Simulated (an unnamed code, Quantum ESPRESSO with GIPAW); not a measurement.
**SF6: NMR parameters from first principles**

Wanted: NMR shieldings and quadrupolar couplings for each site of SF6.

Method: DFT, PBEsol, plane-wave PAW (pslibrary 1.0.0 recipes), scalar-relativistic, GIPAW; a patched development version of the program, in Quantum ESPRESSO with GIPAW 8.0dev (patched build).

### 1. Set-up

Symmetry: P-3m1, No. 164, trigonal system. Conventional cell: a = 8.010 Å, b = 8.010 Å, c = 4.830 Å, α = 90.00°, β = 90.00°, γ = 120.00°. Nearest to S lie 6 F at 1.59 Å. S has 6 F at 1.59 Å nearest. F has 1 S at 1.59 Å nearest. Nearest to F lie 1 S at 1.59 Å. Farther neighbours and most contacts between anions are not listed.

The cell is an entry of the Crystallography Open Database; it need not be the form that is stable at ambient conditions.

This structure had its atoms relaxed beforehand (DFT, PBEsol, plane-wave PAW (pslibrary 1.0.0 recipes), Quantum ESPRESSO with GIPAW), starting from the database entry, since shieldings follow bond lengths closely.

### 2. Self-consistent run

The shielding is a linear response of the occupied states, which this run provides. It is converged far beyond what an energy needs, since the response uses the wavefunctions themselves. No empty states are asked for: the response is solved without them. The mesh has a spacing of 0.46 Å⁻¹ at most. The PAW files were made with ld1.x from the pslibrary 1.0.0 recipes, with GIPAW reconstruction switched on (the recipe of F slightly mended, as the packaged one fails to give a sound file).

Contents of scf.in:

```
&control
  calculation = 'scf'
  prefix = 'x'
  outdir = './tmp/'
  pseudo_dir = './'
/
&system
  ibrav = 0
  nat = 21
  ntyp = 2
  ecutwfc = 55
  ecutrho = 330
  nbnd = 72
/
&electrons
  conv_thr = 1.0d-10
  mixing_beta = 0.7
  electron_maxstep = 100
/
ATOMIC_SPECIES
  S 32.060 S.pbesol-n-kjpaw_psl.1.0.0-gipaw.UPF
  F 18.998 F.pbesol-n-kjpaw_psl.1.0.0-gipaw.UPF
CELL_PARAMETERS angstrom
  8.01000000 0.00000000 0.00000000
  -4.00500000 6.93686348 0.00000000
  0.00000000 0.00000000 4.83000000
ATOMIC_POSITIONS crystal
  S -0.00000000 -0.00000000 0.00000000
  S 0.66666667 0.33333333 0.42530104
  S 0.33333333 0.66666667 0.57469896
  F 0.90662316 0.81324631 0.18983965
  F 0.18675369 0.09337684 0.18983965
  F 0.90662316 0.09337684 0.18983965
  F 0.81324631 0.90662316 0.81016035
  F 0.09337684 0.18675369 0.81016035
  F 0.09337684 0.90662316 0.81016035
  F 0.23991767 0.47983533 0.38461746
  F 0.52016467 0.76008233 0.38461746
  F 0.23991767 0.76008233 0.38461746
  F 0.47983533 0.23991767 0.61538254
  F 0.76008233 0.52016467 0.61538254
  F 0.76008233 0.23991767 0.61538254
  F 0.57325107 0.14650214 0.23523369
  F 0.85349786 0.42674893 0.23523369
  F 0.57325107 0.42674893 0.23523369
  F 0.14650214 0.57325107 0.76476631
  F 0.42674893 0.85349786 0.76476631
  F 0.42674893 0.57325107 0.76476631
K_POINTS automatic
  2 2 3 0 0 0
```

Started as:

```bash
$ mpirun -np 4 pw.x -nk 4 -in scf.in > scf.out
```

Log:

```text
using ibrav=0 with symmetry is DISCOURAGED, use correct ibrav instead

     bravais-lattice index     =            0
     lattice parameter (alat)  =      15.1367  a.u.
     unit-cell volume          =    1811.0873 (a.u.)^3
     number of atoms/cell      =           21
     number of atomic types    =            2
     number of electrons       =       144.00
     number of Kohn-Sham states=           72
     kinetic-energy cutoff     =      55.0000  Ry
     charge density cutoff     =     330.0000  Ry
     scf convergence threshold =      1.0E-10
     mixing beta               =       0.7000
     number of iterations used =            8  plain     mixing
     Exchange-correlation= SLA-PW-PSX-PSC
                           (   1   4  10   8   0   0   0)
[...]
S                 6.00    32.06000     S ( 1.00)
     F                 7.00    18.99800     F ( 1.00)

     12 Sym. Ops., with inversion, found
[...]
number of k points=     4
[...]
Dense  grid:   183413 G-vectors     FFT dimensions: (  90,  90,  54)

     Smooth grid:    99841 G-vectors     FFT dimensions: (  72,  72,  45)

     Check: negative core charge=   -0.000003

     Initial potential from superposition of free atoms

     starting charge     143.9999, renormalised to     144.0000
     Starting wfcs are   84 randomized atomic wfcs

     Self-consistent Calculation

     iteration #  1     ecut=    55.00 Ry     beta= 0.70
     Davidson diagonalization with overlap
     ethr =  1.00E-02,  avg # of iterations =  2.0

     total energy              =   -1251.04430567 Ry
     estimated scf accuracy    <       3.29985357 Ry

     iteration #  2     ecut=    55.00 Ry     beta= 0.70
     Davidson diagonalization with overlap
     ethr =  2.29E-03,  avg # of iterations =  3.0

     total energy              =   -1252.19876029 Ry
     estimated scf accuracy    <       3.33354182 Ry

     iteration #  3     ecut=    55.00 Ry     beta= 0.70
     Davidson diagonalization with overlap
     ethr =  2.29E-03,  avg # of iterations =  3.0

     total energy              =   -1252.64937540 Ry
     estimated scf accuracy    <       0.10059145 Ry

[...]
total energy              =   -1252.74057986 Ry
[...]
iteration # 14     ecut=    55.00 Ry     beta= 0.70
     Davidson diagonalization with overlap
     ethr =  6.70E-12,  avg # of iterations =  2.2

     total energy              =   -1252.74057986 Ry
     estimated scf accuracy    <          2.3E-09 Ry

     iteration # 15     ecut=    55.00 Ry     beta= 0.70
     Davidson diagonalization with overlap
     ethr =  1.57E-12,  avg # of iterations =  4.0

     End of self-consistent calculation
     [one-electron energies left out]

!    total energy              =   -1252.74057986 Ry
     total all-electron energy =     -5976.861292 Ry
     estimated scf accuracy    <          5.0E-12 Ry

     The total energy is the sum of the following terms:
     one-electron contribution =    -604.78469871 Ry
     hartree contribution      =     378.31253413 Ry
     xc contribution           =    -185.63898763 Ry
     ewald contribution        =    -513.34179860 Ry
     one-center paw contrib.   =    -327.28762905 Ry

     convergence has been achieved in  15 iterations
[...]
JOB DONE.
```

The job ended after 45 s (4 MPI ranks of Arm Neoverse V2, shared host; peak memory 1.4 GiB).

It converged in 15 cycles to an estimated accuracy of 5e-12 Ry, on 4 irreducible k-points.

### 3. Shieldings

The job finds the current that a weak uniform field induces (applied as a long wave, q_gipaw) and the field that this current makes at each nucleus. On atoms with p or d valence electrons much of the paramagnetic part arises close to the nucleus, where the PAW partial waves rebuild the true states. pawproj makes the reconstruction use the PAW data sets' own projectors.

Contents of nmr.in:

```
&inputgipaw
  job = 'nmr'
  prefix = 'x'
  tmp_dir = './tmp/'
  restart_mode = 'from_scratch'
  verbosity = 'low'
  q_gipaw = 0.01
  spline_ps = .true.
  conv_threshold = 1.0d-11
  use_nmr_macroscopic_shape = .false.
  pawproj(1) = .true.
  pawproj(2) = .true.
/
```

Started as:

```bash
$ mpirun -np 4 gipaw.x -in nmr.in > nmr.out
```

Log:

```text
[banner, memory and clock lines left out]
[a note of our patched build left out]

     Parallelizing q-star over 1 images

     IMPORTANT: XC functional enforced from input :
     Exchange-correlation= PBESOL
                           (   1   4  10   8   0   0   0)
     Any further DFT definition will be discarded
     Please, verify this is what you really want

     Check: negative core charge=   -0.000003
[...]
WARNING: some symmetry operations do not permute x, y and z, so the susceptibility and the shape term are
     wrong: all shieldings move alike (in wurtzite BN nosym gave 13 and 6 ppm more at 3 and 6 points an axis).
     Run pw.x with nosym, and raise the mesh until the susceptibility stays

     alpha_pv=     50.7436 eV

     spline_ps is .false., expect some extrapolation errors

     q-space interpolation up to    66.00 Rydberg

     GIPAW job: nmr
     NMR macroscopic correction: no
[...]
Computing the magnetic susceptibility     isolve=0    ethr=  0.1000E-10
     Starting from scratch
     k-point #    1 of     4      pool #  1    cpu time:       1.2
[...]
End of magnetic susceptibility calculation

     f-sum rule (1st term):
          -121.2327          0.0000          0.0000
             0.0000       -121.2327          0.0000
             0.0000         -0.0000       -121.2401

     f-sum rule (2nd term):
            -6.9362         -0.0000          0.0000
            -0.0000         -6.9362         -0.0000
             0.0000         -0.0000         -6.9300

     f-sum rule (should be  -128.1221):
          -128.1689          0.0000          0.0000
             0.0000       -128.1689         -0.0000
             0.0000         -0.0000       -128.1701

[... susceptibilities left out ...]
     Contributions to the NMR chemical shifts: -------------------------------

     Macroscopic shape contribution in ppm:                    0.00
             0.0000          0.0000          0.0000
             0.0000          0.0000          0.0000
             0.0000          0.0000          0.0000

     Core contribution in ppm:

     Atom  1  S   pos: (  0.000000  0.000000  0.000000)  core sigma:         978.84
     Atom  2  S   pos: (  0.500000  0.288675  0.256455)  core sigma:         978.84
     Atom  3  S   pos: ( -0.000000  0.577350  0.346541)  core sigma:         978.84
     Atom  4  F   pos: (  0.500000  0.704292  0.114473)  core sigma:         305.83
     Atom  5  F   pos: (  0.140065  0.080867  0.114473)  core sigma:         305.83
     Atom  6  F   pos: (  0.859935  0.080867  0.114473)  core sigma:         305.83
     Atom  7  F   pos: (  0.359935  0.785159  0.488524)  core sigma:         305.83
     Atom  8  F   pos: ( -0.000000  0.161733  0.488524)  core sigma:         305.83
     Atom  9  F   pos: ( -0.359935  0.785159  0.488524)  core sigma:         305.83
     Atom 10  F   pos: (  0.000000  0.415550  0.231923)  core sigma:         305.83
     Atom 11  F   pos: (  0.140124  0.658251  0.231923)  core sigma:         305.83
     Atom 12  F   pos: ( -0.140123  0.658251  0.231923)  core sigma:         305.83
     Atom 13  F   pos: (  0.359876  0.207775  0.371073)  core sigma:         305.83
[...]
Atom 20  F   pos: (  0.000000  0.739151  0.461151)  core sigma:         305.83
     Atom 21  F   pos: (  0.140123  0.496450  0.461151)  core sigma:         305.83

     Bare contribution in ppm:

     Atom  1  S   pos: (  0.000000  0.000000  0.000000)  bare sigma:         -51.74
[...]
Atom  2  S   pos: (  0.500000  0.288675  0.256455)  bare sigma:         -51.82
[...]
Atom  3  S   pos: ( -0.000000  0.577350  0.346541)  bare sigma:         -51.82
[...]
Atom  4  F   pos: (  0.500000  0.704292  0.114473)  bare sigma:          42.23
[...]
Atom  5  F   pos: (  0.140065  0.080867  0.114473)  bare sigma:          42.23
[...]
Atom  6  F   pos: (  0.859935  0.080867  0.114473)  bare sigma:          42.23
[...]
Atom  7  F   pos: (  0.359935  0.785159  0.488524)  bare sigma:          42.23
[...]
Atom  8  F   pos: ( -0.000000  0.161733  0.488524)  bare sigma:          42.23
[...]
Atom  9  F   pos: ( -0.359935  0.785159  0.488524)  bare sigma:          42.23
[...]
Atom 10  F   pos: (  0.000000  0.415550  0.231923)  bare sigma:          41.82
[...]
Atom 11  F   pos: (  0.140124  0.658251  0.231923)  bare sigma:          41.82
[...]
Atom 12  F   pos: ( -0.140123  0.658251  0.231923)  bare sigma:          41.82
[...]
Atom 13  F   pos: (  0.359876  0.207775  0.371073)  bare sigma:          41.82
[...]
Atom 20  F   pos: (  0.000000  0.739151  0.461151)  bare sigma:          41.78
[...]
Atom 21  F   pos: (  0.140123  0.496450  0.461151)  bare sigma:          41.78
[...]
Diamagnetic contribution in ppm:

     Atom  1  S   pos: (  0.000000  0.000000  0.000000)  dia sigma:          -4.44
[...]
Atom  2  S   pos: (  0.500000  0.288675  0.256455)  dia sigma:          -4.44
[...]
Atom  6  F   pos: (  0.859935  0.080867  0.114473)  para_oo sigma:          -4.04
[...]
Atom  7  F   pos: (  0.359935  0.785159  0.488524)  para_oo sigma:          -4.04
[...]
Atom  8  F   pos: ( -0.000000  0.161733  0.488524)  para_oo sigma:          -4.04
[...]
Atom  9  F   pos: ( -0.359935  0.785159  0.488524)  para_oo sigma:          -4.04
[...]
Atom 10  F   pos: (  0.000000  0.415550  0.231923)  para_oo sigma:          -4.03
[...]
Atom 11  F   pos: (  0.140124  0.658251  0.231923)  para_oo sigma:          -4.03
[...]
Atom 12  F   pos: ( -0.140123  0.658251  0.231923)  para_oo sigma:          -4.03
[...]
Atom 13  F   pos: (  0.359876  0.207775  0.371073)  para_oo sigma:          -4.03
[...]
Atom 20  F   pos: (  0.000000  0.739151  0.461151)  para_oo sigma:          -4.03
[...]
Atom 21  F   pos: (  0.140123  0.496450  0.461151)  para_oo sigma:          -4.03
[...]
Paramagnetic US L_R Q_R contribution in ppm:

     Atom  1  S   pos: (  0.000000  0.000000  0.000000)  para_lq sigma:          27.98
[...]
Atom  2  S   pos: (  0.500000  0.288675  0.256455)  para_lq sigma:          27.86
[...]
Atom  3  S   pos: ( -0.000000  0.577350  0.346541)  para_lq sigma:          27.86
[...]
Atom  4  F   pos: (  0.500000  0.704292  0.114473)  para_lq sigma:        -347.49
[...]
Atom  5  F   pos: (  0.140065  0.080867  0.114473)  para_lq sigma:        -347.49
[...]
Atom  6  F   pos: (  0.859935  0.080867  0.114473)  para_lq sigma:        -347.49
[...]
Atom  7  F   pos: (  0.359935  0.785159  0.488524)  para_lq sigma:        -347.49
[...]
Atom  8  F   pos: ( -0.000000  0.161733  0.488524)  para_lq sigma:        -347.49
[...]
Atom  9  F   pos: ( -0.359935  0.785159  0.488524)  para_lq sigma:        -347.49
[...]
Atom 10  F   pos: (  0.000000  0.415550  0.231923)  para_lq sigma:        -348.00
[...]
Atom 11  F   pos: (  0.140124  0.658251  0.231923)  para_lq sigma:        -348.00
[...]
Atom 12  F   pos: ( -0.140123  0.658251  0.231923)  para_lq sigma:        -348.00
[...]
Atom 13  F   pos: (  0.359876  0.207775  0.371073)  para_lq sigma:        -348.00
[...]
Atom 20  F   pos: (  0.000000  0.739151  0.461151)  para_lq sigma:        -347.97
[...]
Atom 21  F   pos: (  0.140123  0.496450  0.461151)  para_lq sigma:        -347.97
[...]
Total NMR chemical shifts in ppm: ---------------------------------------
     (adopting the Simpson convention for anisotropy and asymmetry)-----------

     Atom  1  S   pos: (  0.000000  0.000000  0.000000)  Total sigma:         209.54
           209.4625          0.0000          0.0000
            -0.0000        209.4625         -0.0000
             0.0000         -0.0000        209.6983

     S       1    anisotropy:      0.24    eta:    0.0000
[...]
Atom  2  S   pos: (  0.500000  0.288675  0.256455)  Total sigma:         208.04
           208.3267          0.0000         -0.0000
             0.0000        208.3267          0.0000
             0.0000          0.0000        207.4803

     S       2    anisotropy:     -0.85    eta:    0.0000
[...]
Atom  3  S   pos: ( -0.000000  0.577350  0.346541)  Total sigma:         208.04
[... its tensor is left out ...]
     Atom  4  F   pos: (  0.500000  0.704292  0.114473)  Total sigma:          21.85
          -125.8250         -0.0000          0.0000
            -0.0000        169.6496       -208.6962
             0.0000       -208.1935         21.7289

     F       4    anisotropy:    442.52    eta:    0.0011
[...]
Atom  5  F   pos: (  0.140065  0.080867  0.114473)  Total sigma:          21.85
[... its tensor is left out ...]
     Atom  6  F   pos: (  0.859935  0.080867  0.114473)  Total sigma:          21.85
[... its tensor is left out ...]
     Atom  7  F   pos: (  0.359935  0.785159  0.488524)  Total sigma:          21.85
[... its tensor is left out ...]
     Atom  8  F   pos: ( -0.000000  0.161733  0.488524)  Total sigma:          21.85
[... its tensor is left out ...]
     Atom  9  F   pos: ( -0.359935  0.785159  0.488524)  Total sigma:          21.85
[... its tensor is left out ...]
     Atom 10  F   pos: (  0.000000  0.415550  0.231923)  Total sigma:          19.73
          -127.7887         -0.0000         -0.0000
            -0.0000        167.2849        207.6132
            -0.0000        207.9633         19.6798

     F      10    anisotropy:    441.39    eta:    0.0026
[...]
Atom 11  F   pos: (  0.140124  0.658251  0.231923)  Total sigma:          19.73
[... its tensor is left out ...]
     Atom 12  F   pos: ( -0.140123  0.658251  0.231923)  Total sigma:          19.73
[... its tensor is left out ...]
     Atom 13  F   pos: (  0.359876  0.207775  0.371073)  Total sigma:          19.73
[... its tensor is left out ...]
     Atom 14  F   pos: (  0.500000  0.450476  0.371073)  Total sigma:          19.73
[... its tensor is left out ...]
     Atom 15  F   pos: (  0.640123  0.207775  0.371073)  Total sigma:          19.73
[... its tensor is left out ...]
     Atom 16  F   pos: (  0.500000  0.126875  0.141845)  Total sigma:          19.49
          -127.7486          0.0000          0.0000
             0.0000        166.9566        206.8802
             0.0000        206.5553         19.2533

     F      16    anisotropy:    439.70    eta:    0.0046
[...]
Atom 17  F   pos: (  0.640123  0.369575  0.141845)  Total sigma:          19.49
[... its tensor is left out ...]
     Atom 18  F   pos: (  0.359877  0.369575  0.141845)  Total sigma:          19.49
[... its tensor is left out ...]
     Atom 19  F   pos: ( -0.140123  0.496450  0.461151)  Total sigma:          19.49
[... its tensor is left out ...]
     Atom 20  F   pos: (  0.000000  0.739151  0.461151)  Total sigma:          19.49
[... its tensor is left out ...]
     Atom 21  F   pos: (  0.140123  0.496450  0.461151)  Total sigma:          19.49
[... its tensor is left out ...]
```

Wall time 8.2 min (4 MPI ranks); peak memory 0.95 GiB; 33 min of CPU time.

The f-sum rule is met to 0.048 of 128.1 (0.04 %). Converged shieldings require that this miss be small, but a small miss does not prove them. gipaw.x warns that with these symmetry operations the susceptibility and the shape term are unreliable; the other terms are not touched.

From the symmetric part of each tensor, with principal values σ11 ≤ σ22 ≤ σ33: σ_iso is their mean, the span is σ33 − σ11 and the skew 3(σ_iso − σ22)/span. (gipaw.x prints an anisotropy in another convention.)

```
site  atom no.  atoms in cell  σ_iso (ppm)  span (ppm)   skew
S(1)         1              1        209.5         0.2      -
S(2)         2              2        208.0         0.8  -1.00
F(1)         4              6         21.9       442.7   1.00
F(2)        10              6         19.7       441.8   1.00
F(3)        16              6         19.5       440.4   0.99
```

The macroscopic shape term is switched off. For a spherical sample the valence susceptibility of this run would add about 6 ppm to every site, a rough estimate, since the susceptibility converges slowly and lacks part of the PAW terms, above all in hexagonal and trigonal cells. Differences within the crystal don't depend on it, but shieldings of different compounds can't be compared to better than a few ppm without it.

An axis of order three or more runs through S(1) and S(2), so two principal values coincide and the skew is ±1. In this run the largest span is that of F(1) (site symmetry m), with principal values -125.8, -125.5 and 316.9 ppm. On F(1) the most shielded direction lies along its short bond to S: a field along the bond can't mix the bonding orbital with those across it, so the paramagnetic term is smallest there. On F(2) the most shielded direction lies along its short bond to S: a field along the bond can't mix the bonding orbital with those across it, so the paramagnetic term is smallest there.

(Continued in part 2 of 2.)

[Banner, clock, file and message-heading lines were taken out of the pw.x and gipaw.x logs.]

[Logs are printed without paths, hosts, clocks, repeated set-up lines and the standing remarks that a program may print on its own settings, such as how far it seeks lower states.]

[Hosts, paths, dates, database ids (printed as entryN), source tags and the programs' standing remarks are cut or masked in the printed files.]

[Where no reference line passes its bar on scatter, no shift is given, so a measured shift of this compound may stand uncompared.]
